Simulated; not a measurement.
# A LiH/LiF heterostructure: alignment and tunnelling, part 5 of 5

Is the second crystal in LiH/LiF a barrier for electrons, for holes, or both? The lead is LiH rock salt(111) and the layer set into it LiF rock salt(111), on a common net of side 2.835 Å (+0.0 % and -1.5 % against typed lattice constants near PBE's). Layer spacings come from each crystal relaxed along the normal on that net, and the joins take bond lengths estimated from both crystals. The first steps treat the bulk crystals alone.

PBE DFT, plane waves, PAW files (the session's first sound run).

So far. Step 14 (T(E) with relaxed joins, stack LiH 16 / LiF 10, barrier …): At the listed wavevectors the lead's channels close after +0.10 eV and open again at +3.14 eV (grid energies). At +3.34 eV, 0.2 eV over the upper of these grid energies, the mean transmission is 2.5e-7, and at -0.10 eV it is 1.2e-7. In the worse lead the potential repeats within 8.9 meV, which the program lets pass. Step 15 (Band offsets on the relaxed joins): The valence offset is -3.84 eV.

**17. The same cell, other settings**

This step: PBE DFT, plane waves, PAW files; ballistic transmission by layer matching, the first crystal as both leads; changed: scf.algorithm = "direct_min", scf.mixing.preconditioner = "kerker_dos", hamiltonian.pseudopotentials = {"kind": "paw", "source": "dft"}.

This run repeats an earlier one, its twin (the barrier run, LiH 16 / LiF 2), with four settings changed (scf.algorithm, scf.mixing.preconditioner, hamiltonian.pseudopotentials.kind, hamiltonian.pseudopotentials.source; files written aside). It is meant to test how the run responds to these settings. Where the input is shown as a difference, that is against the step before, not the twin.

The input, input.yaml:

```yaml
crystal:
  lattice:
    - [2.835, 0.0, 0.0]
    - [-1.4175, 2.4551820197, 0.0]
    - [0.0, 0.0, 20.8353693507]
  atoms:
    - { symbol: H, position: [0.3333333333, 0.6666666667, 0.0] }
    - { symbol: Li, position: [0.6666666667, 0.3333333333, 0.0555061039] }
    - { symbol: H, position: [0.0, 0.0, 0.1110122078] }
    - { symbol: Li, position: [0.3333333333, 0.6666666667, 0.1665183117] }
    - { symbol: H, position: [0.6666666667, 0.3333333333, 0.2220244156] }
    - { symbol: Li, position: [0.0, 0.0, 0.2775305196] }
    - { symbol: H, position: [0.3333333333, 0.6666666667, 0.3330366235] }
    - { symbol: Li, position: [0.6666666667, 0.3333333333, 0.3885427274] }
    - { symbol: H, position: [0.0, 0.0, 0.4440488313] }
    - { symbol: Li, position: [0.3333333333, 0.6666666667, 0.4995549352] }
    - { symbol: H, position: [0.6666666667, 0.3333333333, 0.5550610391] }
    - { symbol: Li, position: [0.0, 0.0, 0.610567143] }
    - { symbol: H, position: [0.3333333333, 0.6666666667, 0.6660732469] }
    - { symbol: Li, position: [0.6666666667, 0.3333333333, 0.7215793508] }
    - { symbol: H, position: [0.0, 0.0, 0.7770854548] }
    - { symbol: Li, position: [0.3333333333, 0.6666666667, 0.8325915587] }
    - { symbol: F, position: [0.6666666667, 0.3333333333, 0.8988413614] }
    - { symbol: Li, position: [0.0, 0.0, 0.9555025836] }
kpoints:
  mp_grid: { grid: [12, 12, 1] }
scf:
  occupations: { method: fixed }
  max_iter: 120
  algorithm: direct_min
  mixing: { preconditioner: kerker_dos }
hamiltonian:
  xc: pbe
  pseudopotentials: { kind: paw, source: dft }
output:
  eigenvalues: true
  transmission:
    leads: [[7, 9]]
    kpoints: [[0.0, 0.0], [0.0, 0.5]]
    e_range: [-1.5, 5.0]
    de: 0.08
  write_potential: true
  write_density: true
  volumetric_format: npy
```

Started as:

```console
$ dft run input.yaml --threads 4 --pin off --max-ram 10240MiB --backend cpu --events-out ev --progress --plain --runs-dir out
```

Numbers of over 12 decimals in the logs are rounded to 6 here.

The log of the run:

```text
[...]
davidson cushion auto → on  (no smearing: the cushion is to keep the highest requested band from converging to the state above it; pin scf.eigensolver.cushion to override)
Crystal: 18 atoms, lattice volume = 145.023 Å³
Basis set: ecut = 1050 eV, 11217 PW (Γ)
Bands: 39, of which v1, the nominal top of the filled ones, is band 21 counted from 1 (20 counted from 0)
Symmetry: 6 space group operations
[...]
k-points: 19 of 144 (time reversal used)
[...]
SCF iter   1: F=—  HF=-2797.526060 eV  |F-HF|=—  |Δ(HF+E_count)|=         —  Δρ=2.57e-1  dr2=1.69e2  ethr=1.00e-1  ⟨swp⟩=6.3  Hψ=3022  notcnv=0
[...]
SCF iter   9: F=-2787.102874 eV  HF=-2787.102874 eV  |F-HF|=8.28e-9  |Δ(HF+E_count)|=   2.26e-8  Δρ=3.10e-6  dr2=9.51e-9  ethr=2.41e-10  ⟨swp⟩=4.2  Hψ=1910  notcnv=0  defer=3
SCF 1 converged in 9 iterations: F = -2787.102874 eV  dr2 = 9.51e-9
[...]
transmission: 13 of 84 steps passed
transmission: 21 of 84 steps passed
[...]
transmission: 84 of 84 steps passed
SCF converged after 9 iterations
Stability not checked: this state was not tested for a lower state beside it, because a direct minimisation reached the state, and no test of it is asked (direct_minimisation; see scf.lower_state_search)
Free energy (F): -2787.102874 eV
[...]
Internal energy: -2787.102874 eV  (E = F + TS)
E sigma→0 (E₀):  -2787.102874 eV
Fermi energy:    0.821853 eV
[...]
--- Band table (eV; the first three rows and the last of 19) ---
  k-point 0: bands = [... 17 lower, -2.0789, -1.7067, -1.7067, -1.5600, 5.8880, 6.7864, 7.0984, 9.0668, ... 14 higher]
  k-point 1: bands = [... 17 lower, -1.9883, -1.8655, -1.7416, -1.4358, 5.9434, 6.8591, 7.1700, 9.1763, ... 14 higher]
  k-point 2: bands = [... 17 lower, -1.8359, -1.8308, -1.5779, -1.0775, 6.0600, 6.9766, 7.3833, 9.4102, ... 14 higher]
  k-point 18: bands = [... 17 lower, -0.1009, -0.0324, 0.0198, 0.1459, 5.8729, 5.9389, 6.0050, 6.0909, ... 14 higher]
--- Transmission ---
  basis      : 151 plane waves across, 42 finite elements along
  points     : 2, as listed
[...]
channels       : 0.000000e0 a spin
[...]
slowest decay  : 0.2550 /Å at (0.0000, 0.5000)
  junction   : crystal 0 to crystal 0, 9.72 to 28.25 Å
    transmission   : 0.000000e0 a spin
[...]
```

The job ended after 17 s (4 threads of AMD EPYC 9R45, shared host; peak memory 1.3 GiB; 64 s of CPU time).

Numbers from this step:

- free energy: -2787.1029 eV
- Fermi energy: 0.8219 eV
- gap on the k-mesh: 3.320 eV
- potential step in the lower lead: 68.5 meV

One spin. Table of transmission, mean over the listed wavevectors by energy, zero at the highest filled level on the SCF mesh:

energy (eV), transmission, mean over the listed wavevectors and a bar:
```
    -1.50      0.108 ######################
    -1.26      0.110 ######################
    -1.02      0.113 #######################
    -0.94      0.113 #######################
    -0.86      0.112 ######################
    -0.62      0.099 ####################
    -0.38      0.070 ##############
    -0.14      0.041 ########
     0.02      0.028 ######
     0.10      0.022 ####
     0.26      0.000 
     0.50      0.000 
     0.74      0.000 
     0.98      0.000 
     1.22      0.000 
     1.38      0.000 
     1.62      0.000 
     1.86      0.000 
     2.10      0.000 
     2.26      0.000 
     2.50      0.000 
     2.74      0.000 
     2.98      0.000 
     3.22      0.025 #####
     3.38      0.039 ########
     3.62      0.058 ############
     3.86      0.076 ###############
     4.10      0.089 ##################
     4.34      0.099 ####################
     4.50      0.105 #####################
     4.74      0.114 #######################
     4.98      0.150 ##############################
```

The mean transmission between -1.50 and +4.98 eV is 0.0456 against 0.0455 in the twin: no change within 1 %, at 10 times the CPU time.

**18. What came out**

```
valence-band offset (barrier less lead)    : -2.62 eV
conduction-band offset (barrier less lead) : 3.39 eV
valence-band offset, relaxed joins         : -3.84 eV
conduction-band offset, relaxed joins      : 2.17 eV
```

What this shows: On joins as laid the valence offset is -2.62 eV and the conduction offset +3.39 eV. The second crystal's gap straddles the lead's (type I), so it is a barrier for electrons and for holes. The averaged potential climbs by up to 0.14 eV across a window, a built-in field, so the offset depends on where it is read. Relaxing the joins moves the cell's gap from 3.32 to 3.34 eV. The offsets join the lowest edges, whatever their valley, so carriers of one wavevector can meet a higher barrier. On relaxed joins the offsets are -3.84 and +2.17 eV, of the same type. A semilocal functional narrows gaps, and that error enters the offsets. The transmission is the mean over the listed wavevectors alone, without spin-orbit coupling.

[Logs are printed without paths, hosts, clocks, repeated set-up lines and the standing remarks that a program may print on its own settings, such as how far it seeks lower states.]

[Hosts, paths, dates, database ids (printed as entryN), source tags and the programs' standing remarks are cut or masked in the printed files.]
